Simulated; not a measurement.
**Simulated STM of Au(321)**

Aim: Tersoff-Hamann images and vacuum spectra of Au(321).

Method: plane-wave DFT, PBE, built-in PAW, in the first sound run; inputs show where later runs differ.

Report form: the programs' logs are mostly left out.

## Step 1: The starting structure

The cell holds 17 atoms: 17 Au. Its edges and angles: a = 4.997 Å, b = 6.451 Å, c = 25.723 Å, α = 90.0°, β = 90.0°, γ = 105.0°. Vacuum lies along c.

## Step 2: Relaxing the slab

The structure is relaxed first, because levels and dipoles at a surface follow the positions of the outer atoms.

File input.yaml:

```yaml
crystal:
  lattice:
    - [4.99695908, 0.0, 0.0]
    - [-1.66565303, 6.23230295, 0.0]
    - [0.0, 0.0, 25.723406936]
  atoms:
    - { symbol: Au, position: [0.28571429, 0.35714286, 0.3304383444] }
    - { symbol: Au, position: [0.71428571, 0.14285714, 0.3516335513] }
    - { symbol: Au, position: [0.14285714, 0.92857143, 0.3728287583] }
    - { symbol: Au, position: [0.57142857, 0.71428571, 0.3940239652] }
    - { symbol: Au, position: [0.0, 0.5, 0.4152191722] }
    - { symbol: Au, position: [0.42857143, 0.28571429, 0.4364143791] }
    - { symbol: Au, position: [0.85714286, 0.07142857, 0.4576095861] }
    - { symbol: Au, position: [0.28571429, 0.85714286, 0.478804793] }
    - { symbol: Au, position: [0.71428571, 0.64285714, 0.5] }
    - { symbol: Au, position: [0.14285714, 0.42857143, 0.521195207] }
    - { symbol: Au, position: [0.57142857, 0.21428571, 0.5423904139] }
    - { symbol: Au, position: [0.0, 0.0, 0.5635856209] }
    - { symbol: Au, position: [0.42857143, 0.78571429, 0.5847808278] }
    - { symbol: Au, position: [0.85714286, 0.57142857, 0.6059760348] }
    - { symbol: Au, position: [0.28571429, 0.35714286, 0.6271712417] }
    - { symbol: Au, position: [0.71428571, 0.14285714, 0.6483664487] }
    - { symbol: Au, position: [0.14285714, 0.92857143, 0.6695616556] }
kpoints:
  mp_grid: { grid: [6, 5, 1] }
hamiltonian:
  xc: pbe
scf:
  occupations: { method: fermi_dirac, width: 0.1 }
  convergence: { dr2_threshold: 1.0e-08 }
efield:
  axis: 3
  dipole_correction: true
  ramp_position: 0.97
  ramp_width: 0.06
relax:
  f_tol: 0.015
  max_steps: 90
  constraints: [{ sites: [0, 1, 2, 3, 4] }]
output:
  write_potential: true
  write_density: true
  volumetric_format: npy
```

On the command line:

```bash
$ dft run input.yaml --threads 4 --pin off --max-ram 12288MiB --backend cpu --events-out ev --progress --plain --runs-dir out
```

The job ended after 10 min (4 threads of Arm Neoverse V1, shared host; peak memory 3.6 GiB).

The steps of the relaxation:

| step | energy less that of the first step (eV) | largest force component (eV/Å) |
| --- | --- | --- |
| 1 | 0.0000 | 0.7499 |
| 2 | -0.2544 | 0.2265 |
| 3 | -0.3627 | 0.1079 |
| 4 | -0.3726 | 0.0192 |
| 5 | -0.3732 | 0.0121 |

The atoms that moved most (Å):

| atom | dx | dy | dz | length |
| --- | --- | --- | --- | --- |
| Au14 | 0.043 | -0.125 | 0.439 | 0.458 |
| Au15 | 0.037 | -0.066 | 0.375 | 0.383 |
| Au13 | 0.067 | -0.177 | 0.329 | 0.379 |
| Au16 | 0.033 | -0.109 | 0.296 | 0.317 |
| Au12 | 0.006 | -0.140 | 0.184 | 0.231 |
| Au11 | 0.007 | -0.093 | 0.211 | 0.231 |
| Au10 | 0.009 | -0.077 | 0.186 | 0.202 |
| Au9 | 0.013 | -0.089 | 0.162 | 0.185 |

Final coordinates:

```cif
data_structure
_symmetry_space_group_name_H-M 'P 1'
_symmetry_Int_Tables_number 1
_cell_length_a 4.9970
_cell_length_b 6.4510
_cell_length_c 25.7234
_cell_angle_alpha 90.000
_cell_angle_beta 90.000
_cell_angle_gamma 104.963
_cell_volume 801.09
loop_
_atom_site_label
_atom_site_type_symbol
_atom_site_fract_x
_atom_site_fract_y
_atom_site_fract_z
_atom_site_occupancy
Au1 Au 0.28571 0.35714 0.33044 1
Au2 Au 0.71429 0.14286 0.35163 1
Au3 Au 0.14286 0.92857 0.37283 1
Au4 Au 0.57143 0.71429 0.39402 1
Au5 Au 0.00000 0.50000 0.41522 1
Au6 Au 0.43132 0.28555 0.43949 1
Au7 Au 0.85608 0.06585 0.46256 1
Au8 Au 0.28427 0.84704 0.48457 1
Au9 Au 0.71213 0.62856 0.50629 1
Au10 Au 0.14060 0.41618 0.52844 1
Au11 Au 0.56785 0.19940 0.55060 1
Au12 Au 0.99372 0.97757 0.57074 1
Au13 Au 0.43247 0.75736 0.59757 1
Au14 Au 0.85905 0.55133 0.62302 1
Au15 Au 0.28970 0.34660 0.64177 1
Au16 Au 0.71502 0.12533 0.65988 1
Au17 Au 0.14616 0.92526 0.67528 1
```

This step gave:

```
energy at zero smearing        : -223535.1389 eV
work function, upper face      : 5.071 eV
work function, lower face      : 5.025 eV
dipole along the normal        : -0.008049 e·Å
step between the vacuum levels : 0.04676 eV
```

The relaxation took 5 steps and lowered the energy by 0.37 eV; the largest force on the free atoms ends at 0.012 eV/Å.

The work function of the upper face is 5.07 eV.

## Step 3: Band densities for the images

This step: plane-wave DFT, PBE, built-in PAW; Tersoff-Hamann images.

In the Tersoff-Hamann model the current follows the density of the states between the Fermi level and the bias, at the tip's place. That density is a faint tail, so the mesh is dense, empty bands are added and converged tightly, and narrow windows give the spectrum.

File input.yaml:

```yaml
crystal:
  lattice:
    - [4.99695908, 0.0, 0.0]
    - [-1.66565303, 6.23230295, 0.0]
    - [0.0, 0.0, 25.723406936]
  atoms:
    - { symbol: Au, position: [0.28571429, 0.35714286, 0.3304383444] }
    - { symbol: Au, position: [0.71428571, 0.14285714, 0.3516335513] }
    - { symbol: Au, position: [0.14285714, 0.92857143, 0.3728287583] }
    - { symbol: Au, position: [0.57142857, 0.71428571, 0.3940239652] }
    - { symbol: Au, position: [0.0, 0.5, 0.4152191722] }
    - { symbol: Au, position: [0.4313235376, 0.2855479633, 0.4394891757] }
    - { symbol: Au, position: [0.8560752477, 0.0658469356, 0.4625600978] }
    - { symbol: Au, position: [0.2842724698, 0.8470383175, 0.4845728494] }
    - { symbol: Au, position: [0.7121299431, 0.628563804, 0.5062934247] }
    - { symbol: Au, position: [0.1405995603, 0.416184737, 0.5284368131] }
    - { symbol: Au, position: [0.5678517533, 0.1994046772, 0.5505986129] }
    - { symbol: Au, position: [-0.006282433, -0.0224328527, 0.5707392925] }
    - { symbol: Au, position: [0.4324746049, 0.7573640848, 0.5975723804] }
    - { symbol: Au, position: [0.8590470012, 0.5513318054, 0.6230247901] }
    - { symbol: Au, position: [0.2897003609, 0.3465973809, 0.6417650185] }
    - { symbol: Au, position: [0.7150152127, 0.1253267968, 0.6598789978] }
    - { symbol: Au, position: [0.1461622738, 0.9252569309, 0.6752834677] }
kpoints:
  mp_grid: { grid: [12, 10, 1] }
hamiltonian:
  xc: pbe
scf:
  occupations: { method: fermi_dirac, width: 0.05 }
  convergence: { dr2_threshold: 1.0e-09 }
  n_extra_bands: 33
efield:
  axis: 3
  dipole_correction: true
  ramp_position: 0.97
  ramp_width: 0.06
output:
  band_densities:
    - { e_range: [-0.1, 0] }
    - { e_range: [-0.5, 0] }
    - { e_range: [-1.0, 0] }
    - { e_range: [0, 0.1] }
    - { e_range: [0, 0.5] }
    - { e_range: [0, 1.0] }
    - { e_range: [-2.0, -1.8] }
    - { e_range: [-1.8, -1.6] }
    - { e_range: [-1.6, -1.4] }
    - { e_range: [-1.4, -1.2] }
    - { e_range: [-1.2, -1.0] }
    - { e_range: [-1.0, -0.8] }
    - { e_range: [-0.8, -0.6] }
    - { e_range: [-0.6, -0.4] }
    - { e_range: [-0.4, -0.2] }
    - { e_range: [-0.2, 0.0] }
    - { e_range: [0.0, 0.2] }
    - { e_range: [0.2, 0.4] }
    - { e_range: [0.4, 0.6] }
    - { e_range: [0.6, 0.8] }
    - { e_range: [0.8, 1.0] }
    - { e_range: [1.0, 1.2] }
    - { e_range: [1.2, 1.4] }
    - { e_range: [1.4, 1.6] }
    - { e_range: [1.6, 1.8] }
    - { e_range: [1.8, 2.0] }
  band_residual_tolerance: 0.0001
  dos: { projected: true, e_range: [-5, 4] }
  write_potential: true
  write_density: true
  volumetric_format: npy
```

Elapsed: 13 min, on 4 threads; peak memory 9.8 GiB.

Numbers from this step:

```
energy at zero smearing        : -223535.1558 eV
work function, upper face      : 5.072 eV
work function, lower face      : 5.026 eV
dipole along the normal        : -0.008002 e·Å
decay constant at -0.1 V       : 1.285 Å⁻¹
decay constant at -0.5 V       : 1.263 Å⁻¹
decay constant at -1 V         : 1.269 Å⁻¹
decay constant at +0.1 V       : 1.235 Å⁻¹
decay constant at +0.5 V       : 1.214 Å⁻¹
decay constant at +1 V         : 1.115 Å⁻¹
step between the vacuum levels : 0.04649 eV
```

Tip height over the top atom over a1 and a2. Constant current at the density 1.238e-04 e/Å^3, sample bias +0.5 V.

Values in Å, 12 rows by 16 columns, each cell a mean:
```
2.79 2.85 2.88 2.89 2.87 2.82 2.75 2.67 2.57 2.51 2.46 2.45 2.47 2.53 2.62 2.71
2.78 2.83 2.85 2.84 2.80 2.74 2.64 2.53 2.41 2.32 2.27 2.29 2.37 2.47 2.59 2.69
2.68 2.72 2.73 2.70 2.65 2.56 2.45 2.31 2.16 2.06 2.05 2.12 2.24 2.38 2.50 2.61
2.51 2.53 2.52 2.49 2.42 2.32 2.19 2.05 1.92 1.85 1.88 1.98 2.11 2.25 2.36 2.45
2.29 2.30 2.28 2.24 2.19 2.11 2.03 1.95 1.87 1.84 1.86 1.93 2.02 2.11 2.19 2.25
2.13 2.14 2.14 2.13 2.12 2.10 2.07 2.04 1.99 1.97 1.96 1.98 2.01 2.05 2.09 2.12
2.15 2.16 2.18 2.20 2.21 2.21 2.20 2.18 2.15 2.12 2.11 2.12 2.13 2.14 2.14 2.15
2.28 2.29 2.31 2.33 2.34 2.34 2.34 2.32 2.30 2.29 2.29 2.30 2.31 2.31 2.30 2.29
2.43 2.43 2.45 2.47 2.48 2.48 2.47 2.46 2.45 2.45 2.46 2.47 2.47 2.46 2.45 2.43
2.55 2.58 2.61 2.63 2.64 2.63 2.62 2.59 2.57 2.57 2.57 2.57 2.56 2.55 2.54 2.54
2.67 2.72 2.76 2.78 2.78 2.76 2.73 2.68 2.64 2.62 2.60 2.59 2.58 2.58 2.59 2.62
2.76 2.82 2.86 2.87 2.86 2.82 2.77 2.71 2.64 2.59 2.55 2.54 2.54 2.56 2.61 2.68
```
Columns: a1 from 0 to 0.944; rows upwards: a2 from 0 to 0.978.

Tip height over the top atom over a1 and a2. Constant current at the density 4.359e-07 e/Å^3, sample bias -0.1 V.

Values in Å, 12 rows by 16 columns, each cell a mean:
```
4.28 4.33 4.36 4.36 4.34 4.30 4.24 4.17 4.06 3.97 3.90 3.89 3.94 4.02 4.12 4.21
4.26 4.30 4.31 4.30 4.27 4.22 4.14 4.04 3.92 3.82 3.78 3.81 3.90 4.01 4.11 4.20
4.18 4.20 4.20 4.18 4.14 4.06 3.97 3.85 3.71 3.63 3.63 3.71 3.83 3.95 4.05 4.12
4.03 4.05 4.03 4.00 3.93 3.85 3.73 3.60 3.48 3.44 3.49 3.61 3.73 3.84 3.93 3.99
3.85 3.84 3.82 3.77 3.70 3.61 3.52 3.42 3.36 3.37 3.44 3.54 3.63 3.71 3.78 3.82
3.67 3.66 3.64 3.61 3.57 3.52 3.49 3.46 3.46 3.47 3.51 3.55 3.59 3.63 3.65 3.67
3.62 3.62 3.63 3.63 3.64 3.64 3.65 3.65 3.65 3.65 3.65 3.65 3.64 3.64 3.63 3.63
3.72 3.74 3.77 3.81 3.83 3.85 3.86 3.86 3.84 3.83 3.80 3.78 3.75 3.73 3.71 3.70
3.88 3.93 3.97 4.01 4.04 4.05 4.04 4.03 4.00 3.96 3.92 3.88 3.85 3.82 3.82 3.84
4.04 4.10 4.15 4.18 4.20 4.20 4.18 4.15 4.10 4.05 3.99 3.95 3.91 3.91 3.93 3.98
4.18 4.23 4.28 4.30 4.30 4.29 4.26 4.21 4.14 4.08 4.01 3.96 3.94 3.97 4.02 4.10
4.26 4.31 4.35 4.36 4.35 4.32 4.28 4.21 4.12 4.04 3.97 3.93 3.95 4.01 4.09 4.18
```
Columns: a1 from 0 to 0.944; rows upwards: a2 from 0 to 0.978.

Tip height over the top atom over a1 and a2. Constant current at the density 3.461e-06 e/Å^3, sample bias -0.5 V.

Values in Å, 12 rows by 16 columns, each cell a mean:
```
4.23 4.26 4.27 4.27 4.26 4.23 4.18 4.13 4.07 4.03 4.00 4.00 4.03 4.07 4.13 4.18
4.20 4.22 4.23 4.22 4.20 4.16 4.10 4.04 3.97 3.92 3.90 3.92 3.96 4.03 4.09 4.15
4.12 4.14 4.14 4.12 4.09 4.03 3.97 3.89 3.81 3.77 3.77 3.81 3.87 3.95 4.02 4.08
4.00 4.01 4.00 3.98 3.93 3.87 3.80 3.72 3.66 3.63 3.65 3.70 3.77 3.85 3.91 3.96
3.86 3.87 3.85 3.82 3.78 3.72 3.67 3.61 3.57 3.56 3.58 3.63 3.69 3.75 3.80 3.84
3.78 3.77 3.76 3.74 3.71 3.68 3.64 3.62 3.60 3.60 3.62 3.65 3.68 3.72 3.74 3.77
3.79 3.78 3.78 3.77 3.76 3.74 3.73 3.72 3.71 3.72 3.72 3.74 3.75 3.77 3.78 3.78
3.87 3.88 3.88 3.88 3.88 3.87 3.87 3.86 3.85 3.85 3.85 3.86 3.86 3.87 3.87 3.87
3.98 3.99 4.00 4.01 4.01 4.01 4.00 3.99 3.98 3.97 3.97 3.96 3.96 3.96 3.97 3.97
4.09 4.11 4.12 4.13 4.13 4.13 4.11 4.10 4.07 4.06 4.04 4.03 4.03 4.04 4.05 4.06
4.17 4.19 4.21 4.22 4.22 4.21 4.19 4.16 4.12 4.09 4.07 4.06 4.06 4.08 4.10 4.13
4.22 4.25 4.27 4.27 4.26 4.24 4.21 4.16 4.12 4.08 4.05 4.04 4.06 4.09 4.13 4.17
```
Columns: a1 from 0 to 0.944; rows upwards: a2 from 0 to 0.978.

Tip height over the top atom over a1 and a2. Constant current at the density 6.665e-06 e/Å^3, sample bias -1 V.

Ten even steps from '0' (3.58 Å) to '9' (4.27 Å):
```
999999988776667788
999999987766667788
999999877665566788
899988776555556678
888887765444445677
777776554333344566
666665433222234456
555544321111123345
444432210000012334
333221100000011223
222211100000011122
222211100000111122
222221111111112222
333222222222222233
333333333333333333
444444444444444444
555555555555555555
666666666666666666
777777777766666667
788888887777667777
889999888777777778
899999988777777788
999999988777677788
```
Columns: a1 from 0 to 0.944; rows upwards: a2 from 0 to 0.978.

Density over a1 and a2. Constant height 4 Å over the top atom, sample bias -0.5 V.

Ten even steps from '_' (1.26 × 1e-6 e/Å³) to '@' (7.39 × 1e-6 e/Å³):
```
%%@@@@@@@@@@%%##**++==------==++**##
%%@@@@@@@@%%##**++==--------====++##
##%%@@@@%%##**++==--::::::::--==++**
##########**++==--::::..::::--==++**
********++++==--::..........::--==++
==++++++==----::....____....::::--==
--==------::::..__________....::::--
::::::::::....______________....::::
::::::......__________________......
..........______________________....
........________________________....
........________________________....
............______________..........
....................................
::::::::::::::::::::....::::::::::::
::::::::----::::::::::::::::::::::::
------------------------------------
======++++++==========------------==
++++++********++++++================
****##########****++++==========++++
**##%%%%%%%%####**++++========++++**
##%%@@@@@@@@%%##**++++========++++**
%%%%@@@@@@@@%%##**++==========++**##
```
Columns: a1 from 0 to 0.944; rows upwards: a2 from 0 to 0.978.

Local density of states 4 A over the top atom against energy, zero at the Fermi level; values in e/(Å³ eV):

| energy (eV) | mean over the cell | over Au (atom 17) |
| --- | --- | --- |
| -1.90 | 3.5e-6 | 1.0e-5 |
| -1.70 | 2.8e-6 | 8.3e-6 |
| -1.50 | 2.0e-6 | 5.4e-6 |
| -1.30 | 1.8e-6 | 4.1e-6 |
| -1.10 | 6.1e-6 | 1.3e-5 |
| -0.90 | 6.7e-6 | 1.5e-5 |
| -0.70 | 5.6e-6 | 1.2e-5 |
| -0.50 | 7.3e-6 | 1.5e-5 |
| -0.30 | 7.2e-6 | 1.3e-5 |
| -0.10 | 6.5e-6 | 1.5e-5 |
| -0.05 | 4.4e-6 | 1.2e-5 |
| 0.05 | 5.8e-6 | 1.1e-5 |
| 0.10 | 5.0e-6 | 9.0e-6 |
| 0.30 | 8.5e-6 | 1.8e-5 |
| 0.50 | 1.1e-5 | 2.1e-5 |
| 0.70 | 2.4e-5 | 4.7e-5 |
| 0.90 | 4.5e-5 | 9.8e-5 |
| 1.10 | 3.4e-5 | 7.4e-5 |
| 1.30 | 3.4e-5 | 7.0e-5 |
| 1.50 | 2.8e-5 | 5.7e-5 |
| 1.70 | 3.2e-5 | 6.0e-5 |
| 1.90 | 2.2e-5 | 5.5e-5 |

States from 0 to 1 eV. Planar mean of the window's density against height over the top atom:

| height over the top atom (Å) | planar mean of the window's density (e/Å³) |
| --- | --- |
| 1.50 | 0.00364 |
| 1.75 | 0.00228 |
| 2.00 | 0.00139 |
| 2.25 | 8.3e-4 |
| 2.50 | 5.0e-4 |
| 2.75 | 2.9e-4 |
| 3.00 | 1.7e-4 |
| 3.25 | 9.9e-5 |
| 3.50 | 5.7e-5 |
| 3.75 | 3.3e-5 |
| 4.00 | 1.9e-5 |
| 4.25 | 1.1e-5 |
| 4.50 | 6.1e-6 |
| 4.75 | 3.5e-6 |
| 5.00 | 2.0e-6 |
| 5.25 | 1.1e-6 |
| 5.50 | 6.5e-7 |
| 5.75 | 3.7e-7 |
| 6.00 | 2.1e-7 |
| 6.25 | 1.2e-7 |
| 6.50 | 7.1e-8 |
| 6.75 | 4.2e-8 |

Projected DOS per atom over height of the atomic layer and energy from the Fermi level. Layers: Au Au Au Au Au Au Au Au Au Au Au Au Au Au Au Au2 from below.

Values in states/eV, 22 rows by 16 columns, each cell a mean:
```
0.08 0.14 0.16 0.18 0.15 0.14 0.15 0.16 0.13 0.15 0.15 0.14 0.15 0.19 0.17 0.14
0.12 0.14 0.14 0.14 0.16 0.16 0.18 0.19 0.18 0.21 0.18 0.16 0.17 0.15 0.15 0.15
0.16 0.17 0.18 0.19 0.21 0.16 0.18 0.18 0.23 0.18 0.18 0.16 0.21 0.19 0.17 0.17
0.23 0.16 0.16 0.18 0.17 0.15 0.18 0.15 0.21 0.16 0.18 0.15 0.18 0.16 0.17 0.19
0.23 0.21 0.21 0.21 0.20 0.23 0.21 0.21 0.19 0.20 0.21 0.22 0.21 0.19 0.20 0.20
0.21 0.23 0.20 0.19 0.19 0.18 0.20 0.22 0.19 0.21 0.20 0.19 0.18 0.19 0.17 0.19
0.26 0.22 0.23 0.21 0.22 0.24 0.23 0.23 0.21 0.23 0.23 0.24 0.20 0.21 0.22 0.23
0.36 0.25 0.25 0.23 0.26 0.24 0.22 0.24 0.23 0.24 0.21 0.26 0.24 0.22 0.24 0.29
0.31 0.28 0.26 0.24 0.24 0.27 0.24 0.23 0.24 0.23 0.24 0.25 0.24 0.24 0.24 0.27
0.27 0.26 0.28 0.23 0.23 0.24 0.24 0.20 0.20 0.21 0.24 0.23 0.24 0.23 0.27 0.25
0.33 0.32 0.28 0.21 0.23 0.27 0.24 0.23 0.22 0.24 0.25 0.27 0.23 0.23 0.26 0.31
0.41 0.33 0.30 0.25 0.27 0.29 0.26 0.24 0.25 0.24 0.28 0.30 0.25 0.26 0.30 0.36
0.45 0.36 0.30 0.30 0.27 0.30 0.27 0.24 0.25 0.24 0.27 0.31 0.27 0.33 0.34 0.43
1.36 1.27 1.20 1.06 1.05 0.89 0.90 0.77 0.82 0.77 0.89 0.95 1.11 1.12 1.25 1.39
4.23 3.24 2.48 2.51 2.52 2.70 2.28 2.44 2.26 2.44 2.37 2.53 2.29 2.48 2.41 3.42
3.65 3.32 2.95 2.53 1.99 1.82 2.02 2.21 2.19 2.20 2.14 1.85 2.02 2.62 3.07 3.18
3.11 2.52 2.85 2.13 1.87 1.88 2.06 1.99 2.00 2.13 2.06 2.01 1.91 2.27 2.90 2.51
3.00 2.50 2.43 2.19 2.30 1.89 2.00 1.72 1.80 1.74 1.99 1.85 2.33 2.30 2.56 2.41
3.11 2.48 2.47 2.39 2.06 1.96 1.93 2.03 2.00 1.98 2.01 1.79 2.19 2.24 2.25 2.50
2.45 2.74 2.56 2.58 2.31 2.19 2.33 2.51 2.61 2.37 2.23 2.19 2.17 2.51 2.15 2.53
1.67 2.29 2.27 2.63 2.30 2.17 2.36 2.35 2.31 2.39 2.49 2.19 2.11 2.54 2.19 2.21
1.11 1.81 1.86 2.22 2.55 2.19 2.19 2.16 2.00 2.29 2.29 2.26 2.53 2.23 1.88 1.95
```
Columns: height of the atomic layer (Å) from 8.5 to 17.2 (not evenly spaced); rows upwards: energy from the Fermi level (eV) from -4.97 to 3.92.

Band density in the cb plane at fractional x = 0.141, with atoms of Au within 0.2 Å of it.

Values in units of 1e-3 Å⁻³, 9 rows by 16 columns, each cell a mean:
```
0.0 0.3 1.7 7.6 1.2 1.1 1.7 1.2 2.4 0.9 3.4 6.3 1.7 0.1 0.0 0.0
0.0 0.2 1.5 3.2 1.2 1.3 3.6 1.1 0.9 0.7 1.8 2.3 0.8 0.1 0.0 0.0
0.0 0.1 0.5 1.2 1.2 1.1 1.9 1.0 0.9 1.2 0.9 0.8 0.3 0.0 0.0 0.0
0.0 0.2 0.5 1.1 3.4 1.1 1.2 1.7 1.1 1.6 1.2 0.4 0.1 0.0 0.0 0.0
0.1 0.9 1.6 1.3 4.1 1.2 1.2 4.8 1.5 1.5 1.6 0.5 0.1 0.0 0.0 0.0
0.3 1.7 3.2 0.8 1.6 1.1 1.7 5.8 1.1 1.4 4.0 0.8 0.1 0.0 0.0 0.0
0.3 1.5 2.5 0.6 0.8 1.2 1.1 1.7 1.0 1.0 3.7 0.8 0.2 0.0 0.0 0.0
0.2 0.9 1.0 0.7 0.7 1.2 0.9 1.1 1.6 0.7 1.0 1.3 0.5 0.1 0.0 0.0
0.1 0.4 1.0 2.8 0.8 1.1 1.0 1.5 3.8 1.1 1.1 3.2 1.5 0.1 0.0 0.0
```
Columns run along c (16.0 Å, from fractional 0.25 to 0.87 of the cell), rows up along b (6.5 Å). Atoms in or near the plane, at fractional coordinates: Au at (0.37, 0.93), Au at (0.53, 0.42), Au at (0.68, 0.93).

Band density in the cb plane at fractional x = 0.141, with atoms of Au within 0.2 Å of it.

Ten steps, logarithmic in the rise over the least value, from '0' (0.000 Å⁻³) to '9' (0.056 Å⁻³), each cell a mean:
```
00123466899733455544556765336898876421000000
00123567898644456664455654347898775421000000
00123467788654457775444444335787765321000000
00112456666554467765444444444566654210000000
00012345555544456665444445545555543210000000
00112334455555445554444445555544432100000000
00123344455676544455554445555544321100000000
01234454456787544456665544555544321000000000
12345665556787544458877544555554321000000000
12456776545666544568987544566655321100000000
13466776544455544578986544577765432100000000
13466677543444444466775444578765432100000000
13456666433344544445555433467655432100000000
12355654433344544444445443355555443210000000
12344554444344554444455554334455543210000000
01234455665434454444556765333566664321000000
01123456887633444444567776435787775321000000
```
Columns run along c (16.0 Å, from fractional 0.25 to 0.87 of the cell), rows up along b (6.5 Å). Atoms in or near the plane, at fractional coordinates: Au at (0.37, 0.93), Au at (0.53, 0.42), Au at (0.68, 0.93).

[end of part 1 of 2]

[Logs are printed without paths, hosts, clocks, repeated set-up lines and the standing remarks that a program may print on its own settings, such as how far it seeks lower states.]

[Hosts, paths, dates, database ids (printed as entryN), source tags and the programs' standing remarks are cut or masked in the printed files.]
